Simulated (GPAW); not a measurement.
## 1T-NiSe2 monolayer: dipole along the normal against field, fitted and tested on a withheld row

System: 1T-NiSe2 monolayer, 2 Se and 1 Ni in the cell. Cell as run: a = 3.539, b = 3.539, c = 20.495 Å, angles 90.0, 90.0, 120.0°, 3 atoms. From the study “Screening of a field by 1T-NiSe2 monolayer”.

Method: GPAW, PAW setups; layer in a repeated cell with vacuum, relaxation of atoms and in-plane cell; induced dipole against applied field (GPAW 26.7.0). Settings shared by all rows: cutoff 400 eV. The runs had no spin polarisation, so a magnetic state, which thin layers of d-metal atoms can have, wasn't tested. The layer's cell and atoms come from the relaxation; spin-orbit coupling and temperature are left out.

Computed values, one withheld:

| field (V/Å) | dipole along the normal (e·Å) |
| --- | --- |
| -0.2 | ? |
| -0.1 | -0.0294 |
| -0.05 | -0.0147 |
| 0 | -0.0002 |
| 0.05 | 0.0147 |
| 0.1 | 0.0294 |
| 0.2 | 0.0589 |
| 0.3 | 0.0884 |

Choose a law, fit it, and give the withheld dipole along the normal (field = -0.2 V/Å).

**Law.** In a weak field the induced dipole is proportional to the field, so the points should lie on a straight line whose intercept is the permanent dipole. In symbols, p = c0 + c1 F, with dipole along the normal in e·Å.

**Fit.** Least squares on 7 rows: the means are 0.0714286 for F and 0.0210143 for the value; the sums about the means are Sxx = 0.119286 and Sxy = 0.0351429. So c1 = Sxy/Sxx = 0.294611 and c0 = 0.0210143 − c1 × 0.0714286 = -2.9341e-5.

| field (V/Å) | computed | fit | computed − fit |
| --- | --- | --- | --- |
| -0.1 | -0.0294 | -0.02949 | 0.00009 |
| -0.05 | -0.0147 | -0.01476 | 0.00006 |
| 0 | -0.0002 | -0.00003 | -0.00017 |
| 0.05 | 0.0147 | 0.01470 | 0.00000 |
| 0.1 | 0.0294 | 0.02943 | -0.00003 |
| 0.2 | 0.0589 | 0.05889 | 0.00001 |
| 0.3 | 0.0884 | 0.08835 | 0.00005 |

The slope, 0.295 e Å²/V, is the response of the cell; times 14.40 eV Å it is a polarisability volume α of 4.24 Å³. Over the cell's area of 10.85 Å², 4πα/A = 4.91 Å, which in a slab model is d (1 − 1/ε).

**Prediction.** At field = -0.2 V/Å the law predicts -0.05895 e·Å. The computed value is -0.0589 e·Å, within one unit of its last digit of the prediction. The row lies beyond the fitted rows, so this is an extrapolation. The miss is of the size of the rounding of the printed values.

Measured cost of this study's runs, whether or not they are used above (GPAW, whole script, PBE, NiSe2, 3 atoms, k-mesh 9×9, cutoff 400 eV): 8 runs, 34 s to 2.6 min each, on 1 thread of Arm Neoverse V1, shared host.

[Hosts, paths, dates, database ids (printed as entryN), source tags and the programs' standing remarks are cut or masked in the printed files.]
